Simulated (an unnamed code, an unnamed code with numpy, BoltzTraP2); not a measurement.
# Ba2TeSe (invented, CuAu-ordered zincblende type): band edges, effective masses and transport, part 4 of 4

How do electrons and holes move in Ba2TeSe (invented, CuAu-ordered zincblende type)? Find the band edges, their curvature and the transport coefficients against doping.

unnamed code; DFT PBE, scalar-relativistic, plane waves, PAW.

So far, gap on the ground-state mesh (eV): step 2 (a first look on a coarse mesh) 2.30; step 3 (rough relaxation) 2.36; step 5 (tighter thresholds) 2.37; step 7 (curvature at the band edges) 2.37. Also hole density-of-states mass at 300 K (m_e): step 8 (Boltzmann transport at constant relaxation time) 6.42.

## Step 9: BoltzTraP2

A public code on the same bands checks the own sums.

This step: DFT PBE, scalar-relativistic, plane waves, PAW; rigid bands, constant relaxation time (BoltzTraP2 26.3.1).

Command:

```console
btp2 -vv -n 2 interpolate -m 5 -e -0.11 -E 0.11 boltztrap.boltztrap
btp2 -vv -n 2 integrate interpolation.bt2 200:900:200
```

Numbers of over 12 decimals in the logs are rounded to 6 here.

The log of the run:

```text
[... loader messages cut ...]
INFO    │ successfully loaded a VASP calculation
INFO    │ Fermi energy: 0.164168
INFO    │ Number of independent second-order linear response tensors: 2
INFO    │ Nvalence (before BANDANA) = 52.0
INFO    │ BANDANA output
INFO    │ 20 0.080211 0.092303 True
INFO    │ 21 0.080211 0.098309 True
INFO    │ 22 0.097204 0.116690 True
INFO    │ 23 0.098333 0.117886 True
INFO    │ 24 0.105153 0.120632 True
INFO    │ 25 0.110771 0.120632 True
INFO    │ 26 0.207703 0.258755 True
INFO    │ 27 0.232931 0.277107 True
INFO    │ 28 0.257706 0.278427 True
INFO    │ 29 0.260753 0.285801 True
INFO    │ Nvalence (after BANDANA chops off low and high lying bands) = 12.0
INFO    │ there are 140 irreducible k points in the input
INFO    │ 700 irreducible k points have been requested
INFO    │ 16 unique rotations
INFO    │ 11200 total k points in the sphere
INFO    │ 869 irreducible k points have been generated
INFO    │ the interpolation took 0.076 s
INFO    │ about to save the results to <dir>
INFO    │ saving the results took 0.0534 s
INFO    │ successfully loaded a BT2 calculation
INFO    │ Fermi energy: 0.164168
INFO    │ sucessfully loaded interpolation.bt2
INFO    │ rebuilding the bands took 0.333 s
INFO    │ computing the DOS took 0.185 s
INFO    │ smoothing the DOS took 0.00117 s
INFO    │ Temperatures: [200. 400. 600. 800.]
INFO    │ Fermi level from DFT: 0.164168
INFO    │ Refined Fermi level: 0.164161
INFO    │ Intrinsic chemical potential for each T: [0.16416059 0.16416059 0.16416059 0.16416059]
INFO    │ Chemical potentials: [0.10352798 0.1038446  0.10416122 0.10447783 0.10479445 0.10511107
INFO    │  ...
INFO    │ computing the FD moments took 0.204 s
INFO    │ trace output file: interpolation.trace
INFO    │ conductivity/seebeck output file: interpolation.condtens
INFO    │ Hall coefficient output file: interpolation.halltens
INFO    │ JSON output file: interpolation.btj
```

The job ended after 5.4 s (2 threads of Intel Xeon Platinum 8488C (Sapphire Rapids), shared host; peak memory 1.1 GiB; 5.9 s of CPU time).

Resolved: 1.6 or more steps of the interpolation mesh to the thermal or Fermi wavevector, and some 400 points in the thermal shell; interpolated between the rows of .condtens and .halltens to the stated doping; y agrees with x. Transport, by row, the first 40 of 48 rows:

```
T (K)  doping (cm^-3, + holes)  mu - E_VBM (eV)  S x (uV/K)  S z (uV/K)  sigma/tau x (1/(Ω m s))  sigma/tau z (1/(Ω m s))  kappa_e/tau x (W/(m K s))  kappa_e/tau z (W/(m K s))  R_H xyz, B along z (cm³/C)  resolved by the mesh
  200                 -1.00e21            2.876       -36.8       -29.1                  1.71e19                  4.03e19                    9.57e13                    2.13e14                    -0.00539                   yes
  200                 -3.00e20            2.705       -13.6       -22.8                  1.06e19                  1.80e19                    5.52e13                    8.91e13                      -0.022                    no
  200                 -1.00e20            2.551       -38.7       -37.4                  5.42e18                  6.86e18                    2.48e13                    3.57e13                     -0.0621                    no
  200                 -3.00e19            2.451       -77.5       -74.3                  1.81e18                  2.19e18                    8.35e12                    1.03e13                      -0.214                    no
  200                 -1.00e19            2.404      -143.8      -151.2                  6.72e17                  7.71e17                    2.47e12                    2.94e12                      -0.595                    no
  200                 -1.00e18             2.35      -328.2        -329                  6.85e16                  7.86e16                    2.35e11                    2.89e11                       -5.93                    no
  200                  1.00e18           0.0891         673       690.4                  6.57e15                  1.15e16                    2.91e10                    4.93e10                        14.4                   yes
  200                  1.00e19           0.0492       475.7       492.9                  6.54e16                  1.14e17                    2.91e11                    4.92e11                        1.44                   yes
  200                  3.00e19           0.0297       383.2       400.1                  1.95e17                  3.42e17                    8.71e11                    1.47e12                       0.483                   yes
  200                  1.00e20           0.0073       286.4       302.3                  6.31e17                  1.13e18                    2.86e12                    4.78e12                       0.148                   yes
  200                  3.00e20           -0.016         209       221.1                  1.78e18                  3.31e18                    8.18e12                    1.35e13                      0.0518                   yes
  200                  1.00e21          -0.0478       142.6       143.8                  5.23e18                  1.04e19                    2.38e13                    3.78e13                      0.0174                   yes
  400                 -1.00e21            2.857       -55.6       -51.2                  1.75e19                  3.92e19                    2.12e14                    4.03e14                    -0.00548                   yes
  400                 -3.00e20            2.696       -30.2       -50.3                  1.06e19                  1.77e19                    1.01e14                    1.78e14                     -0.0221                   yes
  400                 -1.00e20            2.543         -69       -80.5                  5.15e18                  6.93e18                    4.33e13                    6.26e13                     -0.0635                    no
  400                 -3.00e19            2.439      -136.2      -144.7                  1.76e18                  2.18e18                    1.37e13                    1.82e13                       -0.21                    no
  400                 -1.00e19             2.38      -217.4      -225.2                  6.20e17                  7.45e17                    4.43e12                    5.74e12                      -0.619                   yes
  400                 -1.00e18            2.291        -410      -417.2                  6.34e16                  7.54e16                    4.31e11                    5.56e11                       -6.13                   yes
  400                  1.00e18           0.2278       806.2       783.4                  5.16e15                  8.98e15                    3.90e10                    4.10e10                        17.4                   yes
  400                  1.00e19           0.1484         608         585                  5.15e16                  8.97e16                    3.91e11                    4.10e11                        1.74                   yes
  400                  3.00e19           0.1103       513.8       490.6                  1.54e17                  2.69e17                    1.17e12                    1.23e12                       0.581                   yes
  400                  1.00e20            0.068       411.6       387.5                  5.11e17                  8.90e17                    3.87e12                    4.04e12                       0.175                   yes
  400                  3.00e20            0.028       320.9       294.4                  1.51e18                  2.62e18                    1.14e13                    1.18e13                       0.059                   yes
  400                  1.00e21          -0.0203       227.8       194.1                  4.85e18                  8.26e18                    3.56e13                    3.60e13                      0.0182                   yes
  600                 -1.00e21            2.837       -74.1       -71.8                  1.79e19                  3.74e19                    3.27e14                    5.62e14                    -0.00549                   yes
  600                 -3.00e20            2.676       -56.1       -79.7                  1.00e19                  1.68e19                    1.50e14                    2.61e14                     -0.0231                   yes
  600                 -1.00e20            2.529       -99.8      -117.6                  4.78e18                  6.67e18                    5.71e13                    9.02e13                     -0.0656                   yes
  600                 -3.00e19            2.417      -179.6      -193.9                  1.64e18                  2.12e18                    1.77e13                    2.62e13                      -0.214                   yes
  600                 -1.00e19            2.344      -266.1      -279.4                  5.72e17                  7.18e17                    5.87e12                    8.53e12                      -0.636                   yes
  600                 -1.00e18            2.217      -460.9      -473.5                  5.83e16                  7.25e16                    5.82e11                    8.39e11                       -6.32                   yes
  600                  1.00e18           0.3811       856.4       814.3                  4.74e15                  7.04e15                    4.00e10                    3.40e10                        17.7                   yes
  600                  1.00e19            0.262       658.1       615.9                  4.74e16                  7.04e16                    4.00e11                    3.40e11                        1.77                   yes
  600                  3.00e19            0.205       563.5       521.2                  1.42e17                  2.11e17                    1.20e12                    1.02e12                       0.591                   yes
  600                  1.00e20           0.1422       460.1       417.5                  4.73e17                  6.99e17                    3.98e12                    3.38e12                       0.177                   yes
  600                  3.00e20           0.0837       366.5       322.9                  1.41e18                  2.07e18                    1.18e13                    1.00e13                      0.0593                   yes
  600                  1.00e21           0.0157       265.7         219                  4.63e18                  6.55e18                    3.83e13                    3.23e13                      0.0178                   yes
  800                 -1.00e21            2.814       -94.2       -90.8                  1.80e19                  3.56e19                    4.35e14                    6.86e14                    -0.00553                   yes
  800                 -3.00e20            2.648       -88.1      -110.9                  9.26e18                  1.56e19                    1.96e14                    3.20e14                     -0.0242                   yes
  800                 -1.00e20            2.505      -133.6      -156.2                  4.30e18                  6.23e18                    7.14e13                    1.16e14                     -0.0692                   yes
  800                 -3.00e19            2.384      -217.4      -237.4                  1.48e18                  2.00e18                    2.18e13                    3.46e13                      -0.224                   yes
```

Where its mesh resolves the carriers it lies within 1 µV/K of the own sums, in the mean over directions.

## Step 10: Transport again, with the gap or the interpolation changed

Another number of star functions tests whether the interpolation has settled.

This step: DFT PBE, scalar-relativistic, plane waves, PAW (unnamed code with numpy post-processing).

This step gave:

| Property | Result |
| --- | --- |
| hole density-of-states mass at 300 K | 6.43 m_e, all valleys |

Mean of the diagonal. Table of Seebeck coefficient by n-type doping:

```
n-type doping (cm^-3)  300 K (μV/K)  600 K (μV/K)  900 K (μV/K)
               1.0e17          -574          -664          -727
               1.0e18          -376          -466          -529
               3.0e18          -284          -372          -435
               1.0e19          -188          -271          -333
               3.0e19          -113          -185          -244
               1.0e20         -54.7          -105          -160
               3.0e20           -26         -63.8          -112
               1.0e21         -44.5         -73.4          -103
```

Mean of the diagonal. The Seebeck coefficient by p-type doping:

```
p-type doping (cm^-3)  300 K (μV/K)  600 K (μV/K)  900 K (μV/K)
               1.0e17           954          1041          1068
               1.0e18           756           842           869
               3.0e18           661           748           775
               1.0e19           558           644           671
               3.0e19           464           550           576
               1.0e20           362           446           472
               3.0e20           274           352           378
               1.0e21           187           250           274
```

Settings: bands on 12×12×8 points, 2100 star functions (12 a point), sums on 96×96×70; no shift of the gap.

For p-type 1e18 cm⁻³ at 900 K the Seebeck coefficient goes from 869 to 869 µV/K.

## Step 11: Summary of results

| Item | Value |
| --- | --- |
| gap | 2.369 eV, direct |
| valence-band maximum | Γ |
| conduction-band minimum | Γ |
| electron masses (mₑ) | 0.354, 0.411, 0.411 |
| hole masses along [100], from the top branch down (mₑ) | 4.73, 1.03 |
| hole masses along [001], from the top branch down (mₑ) | 2.11, 2.11 |
| Seebeck coefficient at 300 K, n-type 1e19 cm⁻³ (x, y, z) | -187, -187, -191 µV/K |
| Seebeck coefficient at 300 K, p-type 1e19 cm⁻³ (x, y, z) | 559, 559, 555 µV/K |

In words: Ba2TeSe (invented, CuAu-ordered zincblende type) has a direct gap of 2.37 eV at this level, from Γ to Γ, with conductivity masses of 0.39 mₑ (from the curvature) for electrons and 3.9 mₑ (thermal average) for holes. The valence top is 2-fold degenerate, so holes have several branches whose masses depend on direction. At 1e20 cm⁻³ and 300 K the power factor over τ is larger for holes, by a factor of 5.1; equal relaxation times are assumed, which favours heavy bands. BoltzTraP2 and the finer own interpolation differ by 0 µV/K in the median over 12 shared points, 1 at most. Between 1e17 and 1e18 cm⁻³ the Seebeck coefficient of holes falls by 198 µV/K, the (k/e) ln 10 = 198 µV/K a decade of a non-degenerate gas. Semilocal functionals usually give gaps that are too small, and light masses that are too light along with them. Spin–orbit coupling is left out, which can shift and split bands of the heavier elements. The structure was built on a prototype and is not known to exist; its stability against other structures was not tested.

[Launcher and loader lines and one remark on files are left out of these logs.]

[Logs are printed without paths, hosts, clocks, repeated set-up lines and the standing remarks that a program may print on its own settings, such as how far it seeks lower states.]

[Hosts, paths, dates, database ids (printed as entryN), source tags and the programs' standing remarks are cut or masked in the printed files.]
